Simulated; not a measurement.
**LuAs (Fm-3m): electron–phonon coupling and resistivity**

Question: is the lattice of LuAs (Fm-3m) stable, and if so, what are its coupling constant and resistivity?

Calculated with an electronic-structure code; DFT PBEsol, scalar-relativistic, plane waves, PAW; PAW set soft_1.

This is a report of a sequence of runs, with most program output left out.

**1. The starting structure**

The structure is cubic, space group Fm-3m (No. 225). The conventional cell has a = 5.676 Å, b = 5.676 Å, c = 5.676 Å, α = 90.00°, β = 90.00°, γ = 90.00°. Nearest to Lu lie 6 As at 2.84 Å. Nearest to As lie 6 Lu at 2.84 Å. Farther neighbours are not listed.

**2. Relaxation**

Lattice constant and positions set the bands and the force constants, so the cell is relaxed first.

File input.yaml:

```yaml
crystal:
  lattice:
    - [0.0, 2.838190747, 2.838190747]
    - [2.838190747, 0.0, 2.838190747]
    - [2.838190747, 2.838190747, 0.0]
  atoms:
    - { symbol: Lu, position: [0.5, 0.5, 0.5] }
    - { symbol: As, position: [0.0, 0.0, 0.0] }
kpoints:
  mp_grid: { grid: [10, 10, 10] }
hamiltonian:
  xc: pbesol
  pseudopotentials: { kind: paw, paw: { folder: soft_1 }, xc_functional: pbe }
scf:
  occupations: { method: gaussian, width: 0.1 }
output:
  forces: true
  stress: true
  eigenvalues: true
relax:
  adjacent_minimum: "off"
  f_tol: 0.005
  max_steps: 80
  cell: { stress_tol: 0.05 }
```

Started as:

```
$ dft run input.yaml --threads 16 --pin off --max-ram 92160MiB --backend cuda --events-out ev --progress --plain --runs-dir out --max-vram 78GiB
```

Wall time 3.7 s (1 × NVIDIA GB200 with 16 threads of Arm Neoverse V2, shared host); peak memory 1.1 GiB.

Relaxation path:

```
step  energy less that of the first step (eV)  largest force component (eV/Å)  pressure (GPa)  volume (Å³)
   1                                   0.0000                          0.0000           -2.83        45.73
   2                                   0.0034                          0.0000            3.66        42.41
   3                                  -0.0150                          0.0000           -0.18        44.22
   4                                  -0.0150                          0.0000            0.00        44.12
  5*                                  -0.0146                          0.0000           -0.01        44.12
```

Relaxation steps marked * repeat the geometry before them on a plane-wave basis chosen anew for their cell, so energy and pressure can jump there. Relaxation step 2 was tried and not accepted.

Forces are held to the 48 operations that the run works with; a distortion that breaks them can't arise in this run.

```
conventional cell, symmetrised  before  after  change
                         a (Å)   5.676  5.609  -1.2 %
                         b (Å)   5.676  5.609  -1.2 %
                         c (Å)   5.676  5.609  -1.2 %
              volume (Å³/atom)   22.86  22.06  -3.5 %
```

The relaxed structure:

```cif
data_structure
_symmetry_space_group_name_H-M 'P 1'
_symmetry_Int_Tables_number 1
_cell_length_a 3.9664
_cell_length_b 3.9664
_cell_length_c 3.9664
_cell_angle_alpha 60.000
_cell_angle_beta 60.000
_cell_angle_gamma 60.000
_cell_volume 44.12
loop_
_atom_site_label
_atom_site_type_symbol
_atom_site_fract_x
_atom_site_fract_y
_atom_site_fract_z
_atom_site_occupancy
Lu1 Lu 0.50000 0.50000 0.50000 1
As2 As 0.00000 0.00000 0.00000 1
```

Numbers from this step:

```yaml
pressure: -0.01105 GPa
volume_per_atom: 22.06 Å³/atom
metallic_on_mesh: yes
gap_on_the_k_mesh: 0 eV
```

The largest force is now zero by symmetry and the largest stress component 0.011 GPa, small enough for phonons.

**3. Coupling and resistivity: q 2×2×2, k 8×8×8, scattering 12×12×12**

Phonons, couplings and the Boltzmann equation in one run.

File input.yaml:

```yaml
crystal:
  lattice:
    - [0.0, 2.8046697234, 2.8046697234]
    - [2.8046697234, 0.0, 2.8046697234]
    - [2.8046697234, 2.8046697234, 0.0]
  atoms:
    - { symbol: Lu, position: [0.5, 0.5, 0.5] }
    - { symbol: As, position: [0.0, 0.0, 0.0] }
kpoints:
  mp_grid: { grid: [8, 8, 8] }
hamiltonian:
  xc: pbesol
  pseudopotentials: { kind: paw, paw: { folder: soft_1 }, xc_functional: pbe }
scf:
  occupations: { method: methfessel_paxton, width: 0.2 }
output:
  eigenvalues: true
phonons:
  method: dfpt
  qmesh: [2, 2, 2]
  temperatures: { t_max: 1000, t_step: 50 }
  qpath:
    path:
      - [[0.0, 0.0, 0.0], [0.5, 0.0, 0.5], [0.625, 0.25, 0.625]]
      - [[0.375, 0.375, 0.75], [0.0, 0.0, 0.0], [0.5, 0.5, 0.5], [0.5, 0.25, 0.75], [0.5, 0.0, 0.5]]
    npoints: 6
  electrical_resistivity:
    mesh: [12, 12, 12]
    temperatures: [20.0, 50.0, 80.0, 100.0, 150.0, 200.0, 273.0, 300.0, 400.0, 500.0, 600.0, 800.0]
  superconductivity: { mesh: [12, 12, 12] }
```

Wall time 10 s (1 × NVIDIA GB200 with 16 threads); peak memory 2 GiB.

Numbers from this step:

| Item | Value |
| --- | --- |
| zero-point energy | 0.05096 eV/cell |
| share of imaginary modes in the plain interpolation between solved wavevectors | 0 |
| highest frequency, solved or plainly interpolated | 200.5 cm⁻¹ |
| Debye temperature (second moment) | 269 K |
| resistivity at 300 K | 17.77 μΩ cm |
| coupling constant λ | 0.1056 |
| density of states at the Fermi level | 0.1072 states/eV a spin and cell |
| log mean phonon energy ħω_log | 17.86 meV |
| transport coupling constant λ_tr | 0.1127, 0.1127, 0.1127 (xx, yy, zz) |
| Drude plasma energy | 2.676, 2.676, 2.676 eV (xx, yy, zz) |
| resistivity times mean free path | 53.31, 53.31, 53.31 × 10⁻¹⁶ Ω m² (xx, yy, zz) |
| second-moment phonon energy ħω₂ | 20.25 meV |
| coupling λ by branch | 0.00632, 0.00652, 0.012, 0.0406, 0.0219, 0.0182 (branches by rank of frequency) |

The Eliashberg function α²F has structure finer than the step of the table below, so its rows give means over 1 meV, whole bins alone (the curve runs from 0.1 to 25.5 meV). Peaks (meV: height): α²F 22.1: 0.762; α²F tr 22.1: 0.720.

Eliashberg function α²F against phonon energy; means over each step:

```
phonon energy (meV)      α²F   α²F tr
                  1        0        0
                  2   1.6e-4   5.0e-5
                  3  0.00111   5.3e-4
                  4  0.00211  0.00142
                  5  0.00347  0.00293
                  6  0.00467  0.00446
                  7  0.00589  0.00657
                  8  0.00803   0.0106
                  9   0.0173   0.0235
                 10   0.0192   0.0240
                 11   0.0143   0.0179
                 12  0.00938   0.0115
                 13  0.00850  0.00919
                 14   0.0117   0.0115
                 15  0.00900  0.00878
                 16  0.00193  0.00237
                 17   7.3e-5   1.5e-4
                 18        0        0
                 19        0        0
                 20        0        0
                 21  0.00186  0.00153
                 22    0.535    0.524
                 23    0.236    0.263
                 24    0.123    0.147
                 25   0.0151   0.0232
```

By its own test the run is not converged in the mesh. λ = 0.106 and 17.8 μΩ cm at 300 K. The run's own test puts 61 % between its two finest meshes on the component of the resistivity at 300 K that moves most, so it is not converged. By the run's own test λ moves by 19 % between its two finest scattering meshes.

**4. Electron–phonon run: q 3×3×3, k 9×9×9, scattering 12×12×12**

The next rung changes the q mesh, which sets the reach of the force constants and couplings; the k mesh of the density and its response.

Edit input.yaml of step 3 so:

```diff
@@ -9,3 +9,3 @@
 kpoints:
-  mp_grid: { grid: [8, 8, 8] }
+  mp_grid: { grid: [9, 9, 9] }
 hamiltonian:
@@ -19,3 +19,3 @@
   method: dfpt
-  qmesh: [2, 2, 2]
+  qmesh: [3, 3, 3]
   temperatures: { t_max: 1000, t_step: 50 }
```

It took 13 s on 1 × NVIDIA GB200 with 16 threads; peak memory 2.8 GiB; 83 s of CPU time.

This step gave:

* zero-point energy: 0.05139 eV/cell
* highest frequency, solved or plainly interpolated: 209.8 cm⁻¹
* Debye temperature (second moment): 273 K
* resistivity at 300 K: 17.7 μΩ cm
* coupling constant λ: 0.1048
* density of states at the Fermi level: 0.1071 states/eV a spin and cell
* log mean phonon energy ħω_log: 18.35 meV
* transport coupling constant λ_tr: 0.1123, 0.1123, 0.1123 (xx, yy, zz)
* Drude plasma energy: 2.674, 2.674, 2.674 eV (xx, yy, zz)
* resistivity times mean free path: 53.39, 53.39, 53.39 × 10⁻¹⁶ Ω m² (xx, yy, zz)
* second-moment phonon energy ħω₂: 20.58 meV
* coupling λ by branch: 0.00568, 0.00618, 0.0114, 0.0387, 0.0227, 0.0202 (branches by rank of frequency)

The Eliashberg function α²F by phonon energy; read off at these points:

```
phonon energy (meV)      α²F   α²F tr
               1.50        0        0
               2.00   1.0e-4   4.6e-5
               2.50   3.0e-4   1.0e-4
               3.00   9.3e-4   3.9e-4
               3.50  0.00129   6.9e-4
               4.00  0.00164   9.9e-4
               4.50  0.00228  0.00168
               5.00  0.00298  0.00262
               5.50  0.00358  0.00327
               6.00  0.00408  0.00402
               6.50  0.00477  0.00485
               7.00  0.00531  0.00603
               7.50  0.00616  0.00752
               8.00  0.00724  0.00959
               8.50  0.00860   0.0120
               9.00   0.0129   0.0185
               9.50   0.0198   0.0263
              10.00   0.0206   0.0254
              10.50   0.0183   0.0225
              11.00   0.0190   0.0240
              11.50   0.0115   0.0146
              12.00  0.00921   0.0115
              12.50  0.00826   0.0095
              13.00  0.00878   0.0095
              13.50  0.00968   0.0101
              14.00   0.0127   0.0127
              14.50   0.0115   0.0117
              15.00  0.00605  0.00642
              15.50  0.00277  0.00337
              16.00  0.00137  0.00175
              16.50   1.6e-4   2.2e-4
              17.00        0        0
              17.50        0        0
              18.00        0        0
              18.50        0        0
              19.00        0        0
              19.50        0        0
              20.00        0        0
              20.50        0        0
              21.00        0        0
              21.50   0.0294   0.0233
              22.00    0.506    0.445
              22.18    0.854    0.835
              22.50    0.510    0.539
              23.00    0.204    0.222
              23.50    0.145    0.161
              24.00    0.139    0.158
              24.50    0.120    0.155
              25.00   0.0562   0.0956
              25.50   0.0101   0.0168
```

By its own test the run is not converged in the mesh. λ = 0.105 and 17.7 μΩ cm at 300 K, against 0.106 and 17.8 in the run with q 2×2×2, k 8×8×8, scattering 12×12×12 (-0.8 % and -0.4 %). By the run's own test λ moves by 20 % between its two finest scattering meshes.

**5. Resistivity: q 4×4×4, k 12×12×12, scattering 16×16×16**

The next rung changes the q mesh, which sets the reach of the force constants and couplings; the k mesh of the density and its response; the scattering mesh, which samples the Fermi surface.

input.yaml, the sections that differ from step 4:

```yaml
kpoints:
  mp_grid: { grid: [12, 12, 12] }
phonons:
  method: dfpt
  qmesh: [4, 4, 4]
  temperatures: { t_max: 1000, t_step: 50 }
  qpath:
    path:
      - [[0.0, 0.0, 0.0], [0.5, 0.0, 0.5], [0.625, 0.25, 0.625]]
      - [[0.375, 0.375, 0.75], [0.0, 0.0, 0.0], [0.5, 0.5, 0.5], [0.5, 0.25, 0.75], [0.5, 0.0, 0.5]]
    npoints: 6
  electrical_resistivity:
    mesh: [16, 16, 16]
    temperatures: [20.0, 50.0, 80.0, 100.0, 150.0, 200.0, 273.0, 300.0, 400.0, 500.0, 600.0, 800.0]
  superconductivity: { mesh: [16, 16, 16] }
# crystal, hamiltonian, scf, output: as in step 4
```

It took 27 s on 1 × NVIDIA GB200 with 16 threads; peak memory 5.6 GiB.

Numbers from this step:

* zero-point energy: 0.05161 eV/cell
* highest frequency, solved or plainly interpolated: 209.4 cm⁻¹
* Debye temperature (second moment): 274 K
* resistivity at 300 K: 17.34 μΩ cm
* coupling constant λ: 0.1182
* density of states at the Fermi level: 0.1182 states/eV a spin and cell
* log mean phonon energy ħω_log: 18.11 meV
* transport coupling constant λ_tr: 0.1275, 0.1275, 0.1275 (xx, yy, zz)
* Drude plasma energy: 2.879, 2.879, 2.879 eV (xx, yy, zz)
* resistivity times mean free path: 46.81, 46.81, 46.81 × 10⁻¹⁶ Ω m² (xx, yy, zz)
* second-moment phonon energy ħω₂: 20.56 meV
* coupling λ by branch: 0.00711, 0.00678, 0.0115, 0.0443, 0.024, 0.0245 (branches by rank of frequency)

By its own test the run is not converged in the mesh. λ = 0.118 and 17.3 μΩ cm at 300 K, against 0.105 and 17.7 in the run with q 3×3×3, k 9×9×9, scattering 12×12×12 (+12.8 % and -2.0 %). The run's own test puts 23 % between its two finest meshes on the component of the resistivity at 300 K that moves most, more than that change.

**6. Electron–phonon run: q 4×4×4, k 16×16×16, scattering 24×24×24**

The next rung changes the k mesh of the density and its response; the scattering mesh, which samples the Fermi surface.

Edit input.yaml of step 5 so:

```diff
@@ -9,3 +9,3 @@
 kpoints:
-  mp_grid: { grid: [12, 12, 12] }
+  mp_grid: { grid: [16, 16, 16] }
 hamiltonian:
@@ -27,4 +27,4 @@
   electrical_resistivity:
-    mesh: [16, 16, 16]
+    mesh: [24, 24, 24]
     temperatures: [20.0, 50.0, 80.0, 100.0, 150.0, 200.0, 273.0, 300.0, 400.0, 500.0, 600.0, 800.0]
-  superconductivity: { mesh: [16, 16, 16] }
+  superconductivity: { mesh: [24, 24, 24] }
```

Run time: 35 s. Hardware: 1 × NVIDIA GB200 with 16 threads; peak memory 5.3 GiB.

Numbers from this step:

```
zero-point energy                                 : 0.05158 eV/cell
highest frequency, solved or plainly interpolated : 209.3 cm⁻¹
resistivity at 300 K                              : 16.82 μΩ cm
coupling constant λ                               : 0.1191
density of states at the Fermi level              : 0.1186 states/eV a spin and cell
log mean phonon energy ħω_log                     : 17.96 meV
transport coupling constant λ_tr                  : 0.1279, 0.1279, 0.1279 (xx, yy, zz)
Drude plasma energy                               : 2.925, 2.925, 2.925 eV (xx, yy, zz)
resistivity times mean free path                  : 45.63, 45.63, 45.63 × 10⁻¹⁶ Ω m² (xx, yy, zz)
second-moment phonon energy ħω₂                   : 20.50 meV
coupling λ by branch                              : 0.00733, 0.00725, 0.0114, 0.0451, 0.024, 0.0239 (branches by rank of frequency)
```

By its own test the run is not converged in the mesh. λ = 0.119 and 16.8 μΩ cm at 300 K, against 0.118 and 17.3 in the run with q 4×4×4, k 12×12×12, scattering 16×16×16 (+0.8 % and -3.0 %). The run's own test puts 7 % between its two finest meshes on the component of the resistivity at 300 K that moves most, more than that change. By the run's own test λ moves by 10 % between its two finest scattering meshes.

**7. Coupling and resistivity: q 6×6×6, k 18×18×18, scattering 32×32×32**

input.yaml, the sections that differ from step 6:

```yaml
kpoints:
  mp_grid: { grid: [18, 18, 18] }
phonons:
  method: dfpt
  qmesh: [6, 6, 6]
  temperatures: { t_max: 1000, t_step: 50 }
  qpath:
    path:
      - [[0.0, 0.0, 0.0], [0.5, 0.0, 0.5], [0.625, 0.25, 0.625]]
      - [[0.375, 0.375, 0.75], [0.0, 0.0, 0.0], [0.5, 0.5, 0.5], [0.5, 0.25, 0.75], [0.5, 0.0, 0.5]]
    npoints: 6
  electrical_resistivity:
    mesh: [32, 32, 32]
    temperatures: [20.0, 50.0, 80.0, 100.0, 150.0, 200.0, 273.0, 300.0, 400.0, 500.0, 600.0, 800.0]
  superconductivity: { mesh: [32, 32, 32] }
# crystal, hamiltonian, scf, output: as in step 6
```

The job ended after 2.1 min (1 × NVIDIA GB200 with 16 threads; peak memory 14 GiB; 13 min of CPU time).

Numbers from this step:

- zero-point energy: 0.05161 eV/cell
- highest frequency, solved or plainly interpolated: 206.8 cm⁻¹
- resistivity at 300 K: 16.93 μΩ cm
- coupling constant λ: 0.1189
- density of states at the Fermi level: 0.1179 states/eV a spin and cell
- log mean phonon energy ħω_log: 18.25 meV
- transport coupling constant λ_tr: 0.1284, 0.1284, 0.1284 (xx, yy, zz)
- resistivity times mean free path: 45.64, 45.64, 45.64 × 10⁻¹⁶ Ω m² (xx, yy, zz)
- second-moment phonon energy ħω₂: 20.59 meV
- coupling λ by branch: 0.00699, 0.00682, 0.0108, 0.0457, 0.0233, 0.0253 (branches by rank of frequency)

By its own test the run is not converged in the mesh. λ = 0.119 and 16.9 μΩ cm at 300 K, against 0.119 and 16.8 in the run with q 4×4×4, k 16×16×16, scattering 24×24×24 (-0.2 % and +0.7 %).

(Part 1 of 2 ends here.)

[Logs are printed without paths, hosts, clocks, repeated set-up lines and the standing remarks that a program may print on its own settings, such as how far it seeks lower states.]

[Hosts, paths, dates, database ids (printed as entryN), source tags and the programs' standing remarks are cut or masked in the printed files.]
